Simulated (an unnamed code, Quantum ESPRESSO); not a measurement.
# 2H-WOS, 1 layer in a field-effect set-up, part 2 of 8

How rigid are the bands of 2H-WOS, 1 layer under field-effect doping?

Quantum ESPRESSO 7.5; plane-wave DFT, PBE, GBRV ultrasoft pseudopotentials; geometry by the unnamed code with PAW datasets.

So far: The structure; Relaxation with the unnamed code.

## 3. Ground state: neutral sheet, no gate

The neutral sheet is the reference for densities and bands.

Level of this step: plane-wave DFT, PBE, GBRV ultrasoft pseudopotentials (Quantum ESPRESSO 7.5).

Input file g0.in:

```
&control
  prefix = 'g0'
  outdir = './out'
  pseudo_dir = './pseudo'
  calculation = 'scf'
  tprnfor = .true.
  tefield = .true.
  dipfield = .true.
/
&system
  ibrav = 0
  nat = 3
  ntyp = 3
  ecutwfc = 40
  ecutrho = 200
  occupations = 'smearing'
  smearing = 'fd'
  degauss = 0.004
  edir = 3
  emaxpos = 0.219794
  eopreg = 0.01
  eamp = 0.0
  nbnd = 19
/
&electrons
  conv_thr = 1e-07
  mixing_beta = 0.4
  electron_maxstep = 120
  mixing_mode = 'local-TF'
/
ATOMIC_SPECIES
  S   32.0600  s_pbe_v1.4.uspp.F.UPF
  W   183.8400  w_pbe_v1.2.uspp.F.UPF
  O   15.9990  o_pbe_v1.2.uspp.F.UPF
CELL_PARAMETERS angstrom
  3.00619762851714 -0.00000000000000 -0.00000000000000
  -1.50309881425857 2.60344351509238 -0.00000000000000
  -0.00000000000000 -0.00000000000000 25.02220385800000
ATOMIC_POSITIONS crystal
  S   0.333333333333 0.666666666667 0.444933858339
  W   -0.000000000000 -0.000000000000 0.510260099771
  O   0.333333333333 0.666666666667 0.556837826090
K_POINTS automatic
  12 12 1 0 0 0
```

Launch:

```
> OMP_NUM_THREADS=1 mpirun -n 4 pw.x -nk 4 -in g0.in > g0.out
```

The log of the run:

```text
Program PWSCF v.7.5 starts
[citation notice left out]

     Parallel version (MPI & OpenMP), running on       4 processor cores
     Number of MPI processes:                 4
     Threads/MPI process:                     1

     MPI processes distributed on     1 nodes
[...]
Current dimensions of program PWSCF are:
     Max number of different atomic species (ntypx) = 10
     Max number of k-points (npk) =  40000
     Max angular momentum in pseudopotentials (lmaxx) =  4
     Presently no symmetry can be used with electric field

     K-points division:     npool     =       4
     Subspace diagonalization in iterative solution of the eigenvalue problem:
     a serial algorithm will be used

     G-vector sticks info
     --------------------
     sticks:   dense  smooth     PW     G-vecs:    dense   smooth      PW
     Sum         439     361    121                63015    45359    9207

     Using Slab Decomposition

     bravais-lattice index     =            0
     lattice parameter (alat)  =       5.6809  a.u.
     unit-cell volume          =    1321.5629 (a.u.)^3
     number of atoms/cell      =            3
     number of atomic types    =            3
     number of electrons       =        26.00
     number of Kohn-Sham states=           19
     kinetic-energy cutoff     =      40.0000  Ry
     charge density cutoff     =     200.0000  Ry
     scf convergence threshold =      1.0E-07
     mixing beta               =       0.4000
     number of iterations used =            8  local-TF  mixing
     Exchange-correlation= SLA  PW   PBE  PBE
                           (   1   4   3   4   0   0   0)

     celldm(1)=   5.680890  celldm(2)=   0.000000  celldm(3)=   0.000000
     celldm(4)=   0.000000  celldm(5)=   0.000000  celldm(6)=   0.000000

     crystal axes: (cart. coord. in units of alat)
               a(1) = (   1.000000  -0.000000  -0.000000 )
               a(2) = (  -0.500000   0.866025  -0.000000 )
               a(3) = (  -0.000000  -0.000000   8.323539 )

     reciprocal axes: (cart. coord. in units 2 pi/alat)
               b(1) = (  1.000000  0.577350  0.000000 )
               b(2) = (  0.000000  1.154701  0.000000 )
               b(3) = (  0.000000  0.000000  0.120141 )

     PseudoPot. # 1 for S  read from file:
     ./pseudo/s_pbe_v1.4.uspp.F.UPF
     Pseudo is Ultrasoft + core correction, Zval =  6.0
     Generated by new atomic code, or converted to UPF format
     Using radial grid of  907 points,  6 beta functions with:
                l(1) =   0
                l(2) =   0
                l(3) =   1
                l(4) =   1
                l(5) =   2
                l(6) =   2
     Q(r) pseudized with  8 coefficients,  rinner =    1.300   1.300   1.300
                                                       1.300   1.300

     PseudoPot. # 2 for W  read from file:
     ./pseudo/w_pbe_v1.2.uspp.F.UPF
     Pseudo is Ultrasoft + core correction, Zval = 14.0
     Generated by new atomic code, or converted to UPF format
     Using radial grid of  923 points,  8 beta functions with:
                l(1) =   0
                l(2) =   0
                l(3) =   0
                l(4) =   1
                l(5) =   1
                l(6) =   2
                l(7) =   2
                l(8) =   3
     Q(r) pseudized with  6 coefficients,  rinner =    1.350   1.350   1.350
                                                       1.350   1.350   1.350
                                                       1.350

     PseudoPot. # 3 for O  read from file:
     ./pseudo/o_pbe_v1.2.uspp.F.UPF
     Pseudo is Ultrasoft + core correction, Zval =  6.0
     Generated by new atomic code, or converted to UPF format
     Using radial grid of  737 points,  5 beta functions with:
                l(1) =   0
                l(2) =   0
                l(3) =   1
                l(4) =   1
                l(5) =   2
     Q(r) pseudized with  8 coefficients,  rinner =    0.900   0.900   0.900
                                                       0.900   0.900

     atomic species   valence    mass     pseudopotential
     S                 6.00    32.06000     S ( 1.00)
     W                14.00   183.84000     W ( 1.00)
     O                 6.00    15.99900     O ( 1.00)

     No symmetry found

   Cartesian axes

     site n.     atom                  positions (alat units)
         1        S      tau(   1) = (  -0.0000000   0.5773503   3.7034244  )
         2        W      tau(   2) = (   0.0000000   0.0000000   4.2471700  )
         3        O      tau(   3) = (  -0.0000000   0.5773503   4.6348615  )

     number of k points=    74  Fermi-Dirac smearing, width (Ry)=  0.0040
                       cart. coord. in units 2pi/alat
        k(    1) = (   0.0000000   0.0000000   0.0000000), wk =   0.0138889
        k(    2) = (   0.0000000   0.0962250   0.0000000), wk =   0.0277778
        k(    3) = (   0.0000000   0.1924501   0.0000000), wk =   0.0277778
        k(    4) = (   0.0000000   0.2886751   0.0000000), wk =   0.0277778
        k(    5) = (   0.0000000   0.3849002   0.0000000), wk =   0.0277778
        k(    6) = (   0.0000000   0.4811252   0.0000000), wk =   0.0277778
        k(    7) = (   0.0000000  -0.5773503   0.0000000), wk =   0.0138889
        k(    8) = (   0.0833333   0.0481125   0.0000000), wk =   0.0277778
        k(    9) = (   0.0833333   0.1443376   0.0000000), wk =   0.0277778
        k(   10) = (   0.0833333   0.2405626   0.0000000), wk =   0.0277778
[...]
k(   74) = (  -0.5000000  -0.8660254   0.0000000), wk =   0.0138889

     Dense  grid:    63015 G-vectors     FFT dimensions: (  25,  25, 216)

     Smooth grid:    45359 G-vectors     FFT dimensions: (  24,  24, 192)

     Initial potential from superposition of free atoms

     starting charge      25.8996, renormalised to      26.0000

     negative rho (up, down):  6.544E-02 0.000E+00

     Adding external electric field

     Computed dipole along edir(3) :
        Dipole                0.0205 Ry au,          0.0521 Debye
        Dipole field          0.0002 Ry au,

        Potential amp.       -0.0183 Ry
        Total length         46.8123 bohr

     Starting wfcs are   21 randomized atomic wfcs

     Self-consistent Calculation

     iteration #  1     ecut=    40.00 Ry     beta= 0.40
[...]
Dipole               -0.2271 Ry au,         -0.5772 Debye
[...]
total energy              =    -215.66839746 Ry
     estimated scf accuracy    <       0.00064757 Ry

     iteration #  7     ecut=    40.00 Ry     beta= 0.40
[...]
negative rho (up, down):  6.758E-02 0.000E+00

[...]
Dipole               -0.2501 Ry au,         -0.6357 Debye
[...]
total energy              =    -215.66839521 Ry
     estimated scf accuracy    <       0.00056803 Ry

     iteration #  8     ecut=    40.00 Ry     beta= 0.40
[...]
negative rho (up, down):  6.752E-02 0.000E+00

[...]
Dipole               -0.2508 Ry au,         -0.6375 Debye
[...]
total energy              =    -215.66837005 Ry
     estimated scf accuracy    <       0.00055270 Ry

     iteration #  9     ecut=    40.00 Ry     beta= 0.40
[...]
negative rho (up, down):  6.819E-02 0.000E+00

[...]
Dipole               -0.2266 Ry au,         -0.5759 Debye
[...]
total energy              =    -215.66829767 Ry
     estimated scf accuracy    <       0.00037263 Ry

     iteration # 10     ecut=    40.00 Ry     beta= 0.40
[...]
negative rho (up, down):  6.792E-02 0.000E+00

[...]
Dipole               -0.1876 Ry au,         -0.4767 Debye
[...]
total energy              =    -215.66822142 Ry
     estimated scf accuracy    <       0.00023341 Ry

     iteration # 11     ecut=    40.00 Ry     beta= 0.40
[...]
negative rho (up, down):  6.843E-02 0.000E+00

[...]
Dipole               -0.1490 Ry au,         -0.3787 Debye
[...]
total energy              =    -215.66819097 Ry
     estimated scf accuracy    <       0.00010320 Ry

     iteration # 12     ecut=    40.00 Ry     beta= 0.40
[...]
negative rho (up, down):  6.818E-02 0.000E+00

[...]
Dipole               -0.1385 Ry au,         -0.3521 Debye
[...]
total energy              =    -215.66818281 Ry
     estimated scf accuracy    <       0.00006425 Ry

     iteration # 13     ecut=    40.00 Ry     beta= 0.40
[...]
negative rho (up, down):  6.805E-02 0.000E+00

[...]
Dipole               -0.1380 Ry au,         -0.3508 Debye
[...]
total energy              =    -215.66819167 Ry
     estimated scf accuracy    <       0.00000943 Ry

     iteration # 14     ecut=    40.00 Ry     beta= 0.40
[...]
negative rho (up, down):  6.836E-02 0.000E+00

[...]
Dipole               -0.1333 Ry au,         -0.3389 Debye
[...]
total energy              =    -215.66819140 Ry
     estimated scf accuracy    <       0.00000358 Ry

     iteration # 15     ecut=    40.00 Ry     beta= 0.40
[...]
negative rho (up, down):  6.837E-02 0.000E+00

[...]
Dipole               -0.1332 Ry au,         -0.3386 Debye
[...]
total energy              =    -215.66819177 Ry
     estimated scf accuracy    <       0.00000027 Ry

     iteration # 16     ecut=    40.00 Ry     beta= 0.40
[...]
negative rho (up, down):  6.835E-02 0.000E+00

[...]
Dipole               -0.1332 Ry au,         -0.3385 Debye
[...]
total energy              =    -215.66819176 Ry
     estimated scf accuracy    <       0.00000013 Ry

     iteration # 17     ecut=    40.00 Ry     beta= 0.40
[...]
negative rho (up, down):  6.834E-02 0.000E+00

[...]
Dipole               -0.1330 Ry au,         -0.3379 Debye
[...]
End of self-consistent calculation

          k = 0.0000 0.0000 0.0000 (  5651 PWs)   bands (ev):

   -76.9371 -41.2312 -40.8807 -40.8807 -21.4509 -17.0862  -9.3891  -7.1736
    -7.1736  -5.4819  -4.2190  -4.2190  -1.9861   0.3470   0.3470   0.8682
     0.8682   1.7357   2.5324

          k = 0.0000 0.0962 0.0000 (  5638 PWs)   bands (ev):

   -76.9346 -41.2232 -40.9230 -40.8898 -21.3994 -17.0092  -9.2505  -7.3699
    -7.1079  -5.4759  -4.4639  -4.3285  -2.1155   0.2333   0.3525   0.6768
     1.0140   2.1313   2.7827

          k = 0.0000 0.1925 0.0000 (  5670 PWs)   bands (ev):

   -76.9278 -41.2020 -41.0372 -40.9155 -21.2682 -16.7776  -8.8996  -7.7569
    -6.9696  -5.8153  -4.7812  -4.5319  -2.5698   0.0479   0.3125   0.6044
     1.4429   2.7854   3.5665

          k = 0.0000 0.2887 0.0000 (  5636 PWs)   bands (ev):

   -76.9184 -41.1952 -41.1664 -40.9497 -21.1116 -16.4009  -8.7134  -7.8833
    -6.8997  -6.5862  -4.8922  -4.6093  -3.1794  -0.0399   0.3278   0.9431
     1.9533   3.5080   4.5231

          k = 0.0000 0.3849 0.0000 (  5654 PWs)   bands (ev):

   -76.9091 -41.3403 -41.1406 -40.9840 -20.9809 -15.9321  -9.0032  -7.7786
    -7.1627  -6.9630  -4.9787  -4.5115  -3.5317   0.1122   0.5144   1.3269
     2.3524   4.3865   5.1618

          k = 0.0000 0.4811 0.0000 (  5666 PWs)   bands (ev):

   -76.9022 -41.4472 -41.1189 -41.0088 -20.9010 -15.5046  -9.3650  -8.1122
    -7.2004  -7.0671  -5.0147  -4.3812  -3.4584   0.3757   0.8224   1.5304
     2.5614   4.5240   5.4018

[...]
the Fermi energy is    -1.2239 ev

!    total energy              =    -215.66819177 Ry
     estimated scf accuracy    <       0.00000002 Ry
     smearing contrib. (-TS)   =      -0.00000000 Ry
     internal energy E=F+TS    =    -215.66819177 Ry

     The total energy is F=E-TS. E is the sum of the following terms:
     one-electron contribution =   -1771.48421297 Ry
     hartree contribution      =     884.58791721 Ry
     xc contribution           =     -56.99086575 Ry
     ewald contribution        =     728.21880166 Ry
     electric field correction =       0.00016808 Ry

     convergence has been achieved in  17 iterations

     negative rho (up, down):  6.834E-02 0.000E+00

     Forces acting on atoms (cartesian axes, Ry/au):

     atom    1 type  1   force =     0.00000011   -0.00000003   -0.00166844
     atom    2 type  2   force =    -0.00000006    0.00000020   -0.00288262
     atom    3 type  3   force =    -0.00000004   -0.00000017    0.00455106

     Total force =     0.005640     Total SCF correction =     0.000534

[...]
=------------------------------------------------------------------------------=
   JOB DONE.
=------------------------------------------------------------------------------=
[key lines of the parts left out:]
Dipole field         -0.0013 Ry au,
```

Read from the output:

| Property | Result |
| --- | --- |
| free energy | -2934.3152 eV |
| Fermi energy | -1.224 eV |
| dipole along the normal | -0.07035 e·Å |
| valence top, on the run's zero | -1.986 eV |
| conduction bottom, on the run's zero | -0.4410 eV |

The run needed 17 iterations to bring the estimated error under 1e-07 Ry.

## 4. Valence density

The density shows how far the electrons spill into the vacuum.

Input file g0.rho.in:

```
&inputpp
  prefix = 'g0'
  outdir = './out'
  filplot = 'g0.rho.dat'
  plot_num = 0
/
```

Launch:

```
> OMP_NUM_THREADS=1 mpirun -n 4 pp.x -in g0.rho.in > g0.rho.out
```

The log of the run:

```text
[banner, memory and clock lines left out]
Program POST-PROC v.7.5 starts

          URL

     ./out/g0.save/

     IMPORTANT: XC functional enforced from input :
     Exchange-correlation= PBE
                           (   1   4   3   4   0   0   0)
     Any further DFT definition will be discarded
     Please, verify this is what you really want

     negative rho (up, down):  6.834E-02 0.000E+00

     Adding external electric field

     Computed dipole along edir(3) :
        Dipole               -0.1330 Ry au,         -0.3379 Debye
        Dipole field         -0.0013 Ry au,

        Potential amp.        0.1184 Ry
        Total length         46.8123 bohr

     Calling punch_plot, plot_num =   0
     Writing data to file  g0.rho.dat
     Message from routine chdens:
     namelist plot not found or invalid, exiting
```

This step gave:

* electrons by integration: 26.00 e

Mean over planes. Table of valence density, planar mean by z:

z (Å), valence density, planar mean (e/Å³) and a bar:
```
      7.5       0.00 
      8.0       0.00 
      8.5       0.00 
      9.0       0.00 
      9.5       0.02 
     10.0       0.09 ##
     10.5       0.32 #######
     11.0       0.47 ###########
     11.5       0.54 #############
     12.0       0.59 ##############
     12.5       1.27 #############################
     13.0       1.30 ##############################
     13.5       0.82 ###################
     14.0       0.92 #####################
     14.5       0.28 ######
     15.0       0.04 #
     15.5       0.01 
     16.0       0.00 
     16.5       0.00 
     17.0       0.00
```

Valence density in the ca plane at fractional y = 0.667, with atoms of S and O within 0.2 Å of it. It is the smooth field of the valence electrons, not physical close to the nuclei.

Ten steps, logarithmic in the rise over the least value, from '0' (0.0 e/Å³) to '9' (5.8 e/Å³), each cell a mean:
```
00000000000001233345664321000000000000000000
00000000000001233345664321000000000000000000
00000000000012345544554443100000000000000000
00000000000013566654446775310000000000000000
00000000000024665664357998420000000000000000
00000000000024666664357998420000000000000000
00000000000013566654446786310000000000000000
00000000000012355544554543100000000000000000
```
Columns run along c (16.0 Å, from fractional 0.21 to 0.85 of the cell), rows up along a (3.0 Å). Atoms in or near the plane, at fractional coordinates: S at (0.44, 0.33), O at (0.56, 0.33).

## 5. Electrostatic potential

The neutral sheet's potential is written as the reference.

Input file g0.pot.in:

```
&inputpp
  prefix = 'g0'
  outdir = './out'
  filplot = 'g0.pot.dat'
  plot_num = 11
/
```

Launch:

```
> OMP_NUM_THREADS=1 mpirun -n 4 pp.x -in g0.pot.in > g0.pot.out
```

[end of part 2 of 8]

[Logs are printed without paths, hosts, clocks, repeated set-up lines and the standing remarks that a program may print on its own settings, such as how far it seeks lower states.]

[Hosts, paths, dates, database ids (printed as entryN), source tags and the programs' standing remarks are cut or masked in the printed files.]

[Maps of the electrostatic potential energy from the unnamed code leave out the sawtooth potential of an applied field or a dipole correction, so their vacuum need not be flat; planar profiles and work functions include it.]
